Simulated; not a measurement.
## Changed inputs in constrained RPA: Te2Os (1T sheet)

Wanted: the sensitivity and cost of U and J for Te2Os (1T sheet).

Calculated with an electronic-structure code; constrained RPA on PBE, plane waves, PAW.

### Step 1. The starting structure

The cell holds 3 atoms: 1 Os and 2 Te. Cell: a = 3.863 Å, b = 3.863 Å, c = 30.489 Å, α = 90.0°, β = 90.0°, γ = 120.0°. Vacuum lies along c.

The structure was relaxed with PBE. The structure was generated from a model, not taken from a measurement. The runs that relaxed it are not among those shown. The program's search for lower electronic states was switched off, so nothing shows that the state found is the lowest. Spin-orbit coupling is left out unless a step names it. The default PAW set here is soft_2. Its files were made with PBE. The Coulomb interaction is cut off across the vacuum.

### Step 2. Base: Os t2g + anion p, bands v8 to c1, 6×6×1 mesh, medium accuracy

Constrained RPA screens the interaction with every transition except those inside the target bands, which a later many-body model would treat itself.

File input.yaml:

```yaml
crystal:
  lattice:
    - [0.0, 2.73149935, 2.73149935]
    - [2.73149935, -2.73149935, 0.0]
    - [17.60259385, 17.60259385, -17.60259385]
  atoms:
    - { symbol: Os, position: [0.0, 0.0, 0.3172382753] }
    - { symbol: Te, position: [0.3333333333, 0.6666666667, 0.3661096691] }
    - { symbol: Te, position: [0.6666666667, 0.3333333333, 0.2683668815] }
  periodic: [true, true, false]
kpoints:
  mp_grid: { grid: [6, 6, 1] }
hamiltonian:
  xc: pbe
scf:
  occupations: { method: gaussian, width: 0.08 }
  n_extra_bands: 19
  max_iter: 150
  lower_state_search: "off"
output:
  crpa:
    kmesh: [6, 6, 1]
    target_bands: [v8, c1]
    projections:
      - { species: Os, l: d, shell: 5, orbitals: [dxz, dyz, dxy] }
      - { species: Te, l: p, shell: 5 }
  local_orbitals:
    kmesh: [12, 12, 1]
    orbitals:
      - { species: Os, l: d, shell: 5, orbitals: [dxz, dyz, dxy] }
      - { species: Te, l: p, shell: 5 }
    window: { bands: [v8, c1] }
    seedname: lo
```

The run is started by

```sh
> dft run input.yaml --threads 8 --pin off --max-ram 14745MiB --backend cpu --events-out ev --progress --plain --runs-dir out
```

Numbers of over 12 decimals in the logs are rounded to 6 here.

Log:

```text
scf.n_extra_bands = 19 over 24 filled bands (N_el = 48.0): the run solves 43 bands
Engine: dft, aarch64-unknown-linux-gnu
Pseudopotentials: kind: paw
Pseudopotential: Os, paw, valence charge 16, recommended cutoff 420 eV (normal), Os.paw
Pseudopotential: Te, paw, valence charge 16, recommended cutoff 420 eV (normal), Te.paw
Functional definition: PBE
  parameter kappa = 0.804
  parameter beta = 0.066725
  exchange = pbe_x(kappa = kappa, mu = beta*pi^2/3)
  correlation = pbe_c(beta = beta)
Crystal: 3 atoms, lattice volume = 394.004 Å³
Basis set: ecut = 420 eV, 7721 PW (Γ)
Bands: 43, of which v1, the nominal top of the filled ones, is band 24 counted from 1 (23 counted from 0)
Symmetry: 12 space group operations
Space group: P-3m1 (ITA 164), of the structure as read, at distance tolerance 7.3e-5 Å
k-points: 7 of 36
Non-local potential: Os, projectors of the file, l = 0: 3, l = 1: 2, l = 2: 2, l = 3: 1
Non-local potential: Te, projectors of the file, l = 0: 2, l = 1: 2, l = 2: 2, l = 3: 2
PAW form: soft (Blöchl's): semilocal exchange-correlation on the pseudo side does not see the compensation charge
PAW one-centre angular grid: Os, 590 points (default); XC on 64 Gauss nodes
PAW one-centre angular grid: Te, 590 points (default); XC on 64 Gauss nodes
Initial density: superposition of atomic densities (neutral atoms: chi_scale 0, normalization atom), corrected by the library's trained network
Initial wavefunctions: pseudopotential atomic-orbital guess
Functional: x = pbe(κ = 0.804, μ = 0.219515), c = pbe(β = 0.066725)
SCF iter   1: F=—  HF=-25343.653529 eV  |F-HF|=—  |Δ(HF+E_count)|=         —  Δρ=3.30e-3  dr2=2.94e-2  ethr=1.77e-3  ⟨swp⟩=11.6  Hψ=2116  notcnv=0  defer=69
preconditioner: auto → LDOS  [metal: Δε(μ)=0.057 eV  Ē_g=11.276 eV  σ=0.080 eV  W_gap=0.38  n_scr=36 (ndim 8)  ℏωp=8.4 eV  f_vac=0.769  D(μ)=7.49/eV (n_scr^D=18)  β→1.0]
SCF iter   2: F=—  HF=-25343.651247 eV  |F-HF|=—  |Δ(HF+E_count)|=   2.28e-3  Δρ=2.65e-3  dr2=1.51e-2  ethr=6.13e-5  ⟨swp⟩=3.0  Hψ=663  notcnv=0  defer=82
SCF iter   3: F=—  HF=-25343.646744 eV  |F-HF|=—  |Δ(HF+E_count)|=   4.50e-3  Δρ=2.97e-4  dr2=5.28e-4  ethr=3.15e-5  ⟨swp⟩=2.9  Hψ=445  notcnv=0  defer=82
SCF iter   4: F=—  HF=-25343.646737 eV  |F-HF|=—  |Δ(HF+E_count)|=   7.14e-6  Δρ=8.97e-5  dr2=9.81e-5  ethr=1.10e-6  ⟨swp⟩=3.1  Hψ=387  notcnv=0  defer=82
SCF iter   5: F=—  HF=-25343.646741 eV  |F-HF|=—  |Δ(HF+E_count)|=   4.75e-6  Δρ=7.28e-5  dr2=4.85e-5  ethr=2.04e-7  ⟨swp⟩=2.3  Hψ=368  notcnv=0  defer=82
SCF iter   6: F=—  HF=-25343.646736 eV  |F-HF|=—  |Δ(HF+E_count)|=   5.76e-6  Δρ=3.49e-5  dr2=1.00e-5  ethr=1.01e-7  ⟨swp⟩=2.0  Hψ=286  notcnv=0  defer=82
[...]
SCF converged after 8 iterations
Free energy (F): -25343.646738 eV
Harris-Foulkes:  -25343.646738 eV  (|F-HF|=7.24e-9)
Internal energy: -25343.619085 eV  (E = F + TS)
E sigma→0 (E₀):  -25343.632912 eV
Entropy (-TS):   -0.027653 eV (-9.218 meV/atom)
Fermi energy:    -4.572423 eV
--- Per-component energies (eV) ---
  E_band       = -1489.869086
  E_kinetic    = 925.700880
  E_local      = -102143.605278  (includes V_loc(G=0)·N_el)
  E_nonlocal   = -621.768297
  E_hartree    = 50906.240718
  E_xc         = -514.264344
  E_vxc        = -490.900410  (∫ρ·V_xc dr)
  E_paw        = -18337.985358  (= ΣΔE_a)
  E_vpaw       = -971.773787  (= ΣTr[D̂ρ^β])
  E_aug_tail   = -0.000453  (compensation charges beyond the density's cutoff)
  E_ewald      = 44442.063047
  E_smearing   = -0.027653  (= −TS)
  E_closure    = 0.000000  (closes the sum)
  Σ components = -25343.646738   (vs F -25343.646738, Δ=0.00e0)
--- Band table (eV; the first three rows and the last of 7) ---
  k-point 0: bands = [... 20 lower, -6.1603, -5.6585, -5.3027, -4.2827, -4.2827, -1.0408, -1.0408, -0.7572, ... 15 higher]
  k-point 1: bands = [... 20 lower, -6.5184, -5.8262, -5.2454, -4.2486, -4.1416, -2.4997, -1.4917, -0.2196, ... 15 higher]
  k-point 2: bands = [... 20 lower, -6.6296, -6.2773, -5.7961, -4.6709, -4.5496, -2.2177, -1.5496, -0.6442, ... 15 higher]
  k-point 6: bands = [... 20 lower, -7.4151, -7.3754, -5.7853, -4.6373, -4.6373, -2.4738, -2.4738, 0.1148, ... 15 higher]
  the weakly bound empty levels are not read free of the cell's end (no_gap_told)
--- cRPA (band scheme, projected local orbitals): target bands 17..25 (1-based), 9 Wannier function(s), 6×6×1 mesh, 50 bands' worth read of 55 solved, ecut_chi 136.0 eV, v(q+G=0) probe_charge, pair densities all_electron ---
  bands read: the sum over 50 bands ends inside a degenerate multiplet in 1 slot, whose members it reads at an even weight; the widest, k=0: bands 50 to 51 (counted from 1) at 1/2 each
  χ-basis size per q: N_G = 1390..1461
  window electrons = 16.0000, filled by tetrahedron_uncorrected; constrained ε̄⁻¹(q = 0, 0) head = 0.575522; min gauge Gram eig = 0.2911
  Kanamori averages over each shell's own Wannier functions (sites counted from 0, functions from 1):
  Each shell's averages of U are screened by what lies outside the whole window alone: parameters of one model of all the shells.
    Site 0, 5D, 3 of 5 d orbitals (Wannier functions 1, 2, 3; wannier90's mr 2, 3, 5):
      screened: U = 3.3136 eV, U' = 2.5506 eV, J = 0.3641 eV
      screened, to within: U = 5.9e-3 eV, U' = 5.9e-3 eV, J = 6.0e-4 eV
      bare: V = 13.0670 eV, V' = 11.9804 eV, J = 0.5269 eV
    Site 1, 5P, 3 of 3 p orbitals (Wannier functions 4, 5, 6; wannier90's mr 1, 2, 3):
      screened: U = 3.1494 eV, U' = 2.3387 eV, J = 0.2364 eV
      screened, to within: U = 7.2e-3 eV, U' = 7.2e-3 eV, J = 8.3e-4 eV
      bare: V = 9.3848 eV, V' = 7.6728 eV, J = 0.4244 eV
    Site 2, 5P, 3 of 3 p orbitals (Wannier functions 7, 8, 9; wannier90's mr 1, 2, 3):
      screened: U = 3.1494 eV, U' = 2.3387 eV, J = 0.2364 eV
      screened, to within: U = 7.2e-3 eV, U' = 7.2e-3 eV, J = 8.3e-4 eV
      bare: V = 9.3848 eV, V' = 7.6728 eV, J = 0.4244 eV
  Hermiticity witness max|P − P†| over intra, direct and exchange elements: 1.24e-14 eV (screened), 8.89e-16 eV (bare)
  Reality witness max|Im| over intra, direct and exchange elements: 1.06e-11 eV (screened), 1.34e-11 eV (bare)
```

Wall time 5.3 min (8 threads of Arm Neoverse V2, shared host); peak memory 3.3 GiB; 41 min of CPU time.

Numbers from this step:

- U: 3.314 eV
- U prime (inter-orbital): 2.551 eV
- J: 0.3641 eV
- bare V: 13.07 eV
- bare J: 0.5269 eV
- stated bound on U: 0.005857 eV
- U over bare V: 0.2536
- electrons in the window: 16.00
- head of the constrained inverse dielectric matrix: 0.5755
- least eigenvalue of the projection's overlap: 0.2911
- target functions: 9
- bands in the sums: 50
- r.m.s. miss of the model bands: 0.001374 eV
- width of the target bands: 6.489 eV
- weight of the projected orbitals in the window: 0.9378

On the Os t2g shell, screening brings the on-site interaction from 13.1 eV down to U = 3.31 eV.

### Step 3. Changed: 3×3×1 mesh

input.yaml: that of step 2 with these lines changed.

```diff
@@ -21,3 +21,3 @@
   crpa:
-    kmesh: [6, 6, 1]
+    kmesh: [3, 3, 1]
     target_bands: [v8, c1]
@@ -26,8 +26 @@
       - { species: Te, l: p, shell: 5 }
-  local_orbitals:
-    kmesh: [12, 12, 1]
-    orbitals:
-      - { species: Os, l: d, shell: 5, orbitals: [dxz, dyz, dxy] }
-      - { species: Te, l: p, shell: 5 }
-    window: { bands: [v8, c1] }
-    seedname: lo
```

Log:

```text
[...]
Crystal: 3 atoms, lattice volume = 394.004 Å³
Basis set: ecut = 420 eV, 7721 PW (Γ)
Bands: 43, of which v1, the nominal top of the filled ones, is band 24 counted from 1 (23 counted from 0)
[... 1 set-up line as in the run before ...]
[...]
k-points: 7 of 36
[...]
SCF iter   1: F=—  HF=-25343.653529 eV  |F-HF|=—  |Δ(HF+E_count)|=         —  Δρ=3.30e-3  dr2=2.94e-2  ethr=1.77e-3  ⟨swp⟩=11.6  Hψ=2116  notcnv=0  defer=69
[...]
SCF iter   8: F=-25343.646738 eV  HF=-25343.646738 eV  |F-HF|=7.24e-9  |Δ(HF+E_count)|=   2.13e-7  Δρ=3.07e-6  dr2=5.47e-8  ethr=2.08e-10  ⟨swp⟩=22.3  Hψ=2661  notcnv=0
SCF 1 converged in 8 iterations: F = -25343.646738 eV  dr2 = 5.47e-8
[...]
NSCF: frozen V_eff on 3 k-points
[...]
cRPA screening: q 1/9
cRPA screening: q 2/9
cRPA screening: q 6/9 (q-point 5)
cRPA screening: q 8/9 (q-point 6)
SCF converged after 8 iterations
[...]
k-point 6: bands = [... 20 lower, -7.4151, -7.3754, -5.7853, -4.6373, -4.6373, -2.4738, -2.4738, 0.1148, ... 15 higher]
  the weakly bound empty levels are not read free of the cell's end (no_gap_told)
[...]
χ-basis size per q: N_G = 1390..1461
[...]
Site 0, 5D, 3 of 5 d orbitals (Wannier functions 1, 2, 3; wannier90's mr 2, 3, 5):
      screened: U = 3.4163 eV, U' = 2.6445 eV, J = 0.3692 eV
      screened, to within: U = 7.2e-3 eV, U' = 7.2e-3 eV, J = 7.1e-4 eV
      bare: V = 13.1944 eV, V' = 12.1017 eV, J = 0.5308 eV
    Site 1, 5P, 3 of 3 p orbitals (Wannier functions 4, 5, 6; wannier90's mr 1, 2, 3):
      screened: U = 3.1689 eV, U' = 2.3631 eV, J = 0.2325 eV
      screened, to within: U = 8.0e-3 eV, U' = 8.0e-3 eV, J = 9.2e-4 eV
      bare: V = 9.4698 eV, V' = 7.7790 eV, J = 0.4172 eV
    Site 2, 5P, 3 of 3 p orbitals (Wannier functions 7, 8, 9; wannier90's mr 1, 2, 3):
      screened: U = 3.1689 eV, U' = 2.3631 eV, J = 0.2325 eV
      screened, to within: U = 8.0e-3 eV, U' = 8.0e-3 eV, J = 9.2e-4 eV
      bare: V = 9.4698 eV, V' = 7.7790 eV, J = 0.4172 eV
[...]
[key lines of the parts left out:]
Free energy (F): -25343.646738 eV
Fermi energy:    -4.572423 eV
```

Run time: 44 s. Hardware: 8 threads; peak memory 3.1 GiB.

This step gave:

```yaml
u: 3.416 eV
u_prime_inter_orbital: 2.645 eV
j: 0.3692 eV
bare_v: 13.19 eV
bare_j: 0.5308 eV
stated_bound_on_u: 0.007124 eV
u_over_bare_v: 0.2589
electrons_in_the_window: 16.00
head_of_the_constrained_inverse_dielectric_matrix: 0.5625
least_eigenvalue_of_the_projection_s_overlap: 0.2911
target_functions: 9
bands_in_the_sums: 50
width_of_the_target_bands: 6.489 eV
weight_of_the_projected_orbitals_in_the_window: 0.9378
```

On the Os t2g shell, screening brings the on-site interaction from 13.2 eV down to U = 3.42 eV.

### Step 4. Changed: smooth pair densities

input.yaml: that of step 3 with these lines changed.

```diff
@@ -21,3 +21,3 @@
   crpa:
-    kmesh: [3, 3, 1]
+    kmesh: [6, 6, 1]
     target_bands: [v8, c1]
@@ -26 +26,2 @@
       - { species: Te, l: p, shell: 5 }
+    pair_densities: pseudo
```

Log:

```text
[...]
Crystal: 3 atoms, lattice volume = 394.004 Å³
Basis set: ecut = 420 eV, 7721 PW (Γ)
Bands: 43, of which v1, the nominal top of the filled ones, is band 24 counted from 1 (23 counted from 0)
[... 1 set-up line as in the run before ...]
[...]
k-points: 7 of 36
[...]
screened, sum over states alone: U = 3.5056 eV, U' = 2.4452 eV, J = 0.3064 eV
      bare: V = 9.3848 eV, V' = 7.6728 eV, J = 0.4244 eV
    Site 2, 5P, 3 of 3 p orbitals (Wannier functions 7, 8, 9; wannier90's mr 1, 2, 3):
      screened: U = 3.1612 eV, U' = 2.3372 eV, J = 0.2407 eV
      screened, to within: U = 5.0e-3 eV, U' = 5.0e-3 eV, J = 9.0e-4 eV
      screened, sum over states alone: U = 3.5056 eV, U' = 2.4452 eV, J = 0.3064 eV
      bare: V = 9.3848 eV, V' = 7.6728 eV, J = 0.4244 eV
[...]
[key lines of the parts left out:]
SCF converged after 8 iterations
Free energy (F): -25343.646738 eV
Fermi energy:    -4.572423 eV
```

The job ended after 4.9 min (8 threads; peak memory 3.2 GiB; 38 min of CPU time).

This step gave:

| Item | Value |
| --- | --- |
| U | 3.333 eV |
| U prime (inter-orbital) | 2.548 eV |
| J | 0.3746 eV |
| bare V | 13.07 eV |
| bare J | 0.5269 eV |
| stated bound on U | 0.003505 eV |
| U over bare V | 0.2551 |
| electrons in the window | 16.00 |
| head of the constrained inverse dielectric matrix | 0.5758 |
| least eigenvalue of the projection's overlap | 0.2911 |
| target functions | 9 |
| bands in the sums | 50 |
| width of the target bands | 6.489 eV |
| weight of the projected orbitals in the window | 0.9378 |

On the Os t2g shell, screening brings the on-site interaction from 13.1 eV down to U = 3.33 eV.

### Step 5. Changed: accuracy low

input.yaml: that of step 4 with these lines changed.

```diff
@@ -26,2 +26,2 @@
       - { species: Te, l: p, shell: 5 }
-    pair_densities: pseudo
+    accuracy: low
```

Log:

```text
[...]
Crystal: 3 atoms, lattice volume = 394.004 Å³
Basis set: ecut = 420 eV, 7721 PW (Γ)
Bands: 43, of which v1, the nominal top of the filled ones, is band 24 counted from 1 (23 counted from 0)
[... 1 set-up line as in the run before ...]
[...]
k-points: 7 of 36
[...]
screened: U = 3.1497 eV, U' = 2.3392 eV, J = 0.2363 eV
      screened, to within: U = 5.5e-2 eV, U' = 5.5e-2 eV, J = 4.3e-3 eV
      bare: V = 9.3848 eV, V' = 7.6728 eV, J = 0.4244 eV
    Site 2, 5P, 3 of 3 p orbitals (Wannier functions 7, 8, 9; wannier90's mr 1, 2, 3):
      screened: U = 3.1497 eV, U' = 2.3392 eV, J = 0.2363 eV
      screened, to within: U = 5.5e-2 eV, U' = 5.5e-2 eV, J = 4.3e-3 eV
      bare: V = 9.3848 eV, V' = 7.6728 eV, J = 0.4244 eV
[...]
[key lines of the parts left out:]
SCF converged after 8 iterations
Free energy (F): -25343.646738 eV
Fermi energy:    -4.572423 eV
```

Wall time 4.7 min (8 threads); peak memory 3.3 GiB.

This step gave:

```yaml
u: 3.314 eV
u_prime_inter_orbital: 2.551 eV
j: 0.3640 eV
bare_v: 13.07 eV
bare_j: 0.5269 eV
stated_bound_on_u: 0.05389 eV
u_over_bare_v: 0.2536
electrons_in_the_window: 16.00
head_of_the_constrained_inverse_dielectric_matrix: 0.5755
least_eigenvalue_of_the_projection_s_overlap: 0.2911
target_functions: 9
bands_in_the_sums: 50
width_of_the_target_bands: 6.489 eV
weight_of_the_projected_orbitals_in_the_window: 0.9378
```

On the Os t2g shell, screening brings the on-site interaction from 13.1 eV down to U = 3.31 eV.

### Step 6. Side by side

Times are wall times on 8 threads of Arm Neoverse V2, shared host, good to a factor of about two.

| run | bare V (eV) | U (eV) | J (eV) | bound on U (eV) | width (eV) | time |
| --- | --- | --- | --- | --- | --- | --- |
| target window | 13.07 | 3.314 | 0.364 | 0.0059 | 6.49 | 5.3 min |
| 3×3×1 mesh | 13.19 | 3.416 | 0.369 | 0.0071 | 6.49 | 44 s |
| smooth pair densities | 13.07 | 3.333 | 0.375 | 0.0035 | 6.49 | 4.9 min |
| accuracy low | 13.07 | 3.314 | 0.364 | 0.0539 | 6.49 | 4.7 min |

### Step 7. Summary of results

- target window: U 3.31 eV, J 0.36 eV
- 3×3×1 mesh: U 3.42 eV, J 0.37 eV
- smooth pair densities: U 3.33 eV, J 0.37 eV
- accuracy low: U 3.31 eV, J 0.36 eV

What this shows: 3×3×1 mesh moves U by +0.10 eV at 0.14 times the time. Smooth pair densities moves U by +0.02 eV. Accuracy low moves U by +0.00 eV (within the solver's bounds, for the mean over orbitals). The printed bound covers the solver alone, not the mesh, and no denser mesh than the base was run. The parent state is non-magnetic and the interaction static (zero frequency); U depends on the window and the orbitals, so it belongs to this model alone. Spin-orbit coupling, which is strong for atoms this heavy, is left out. A window that holds the anion p bands defines a model with explicit ligands; its U belongs to that model and is not the U of DFT+U.

[Paths, hosts, dates, memory and timing lines, banners, echoed tables and standing remarks are left out of the program output.]

[Logs are printed without paths, hosts, clocks, repeated set-up lines and the standing remarks that a program may print on its own settings, such as how far it seeks lower states.]

[Runs of the session that timed out or met a known fault of the program may be left out.]

[Hosts, paths, dates, database ids (printed as entryN), source tags and the programs' standing remarks are cut or masked in the printed files.]
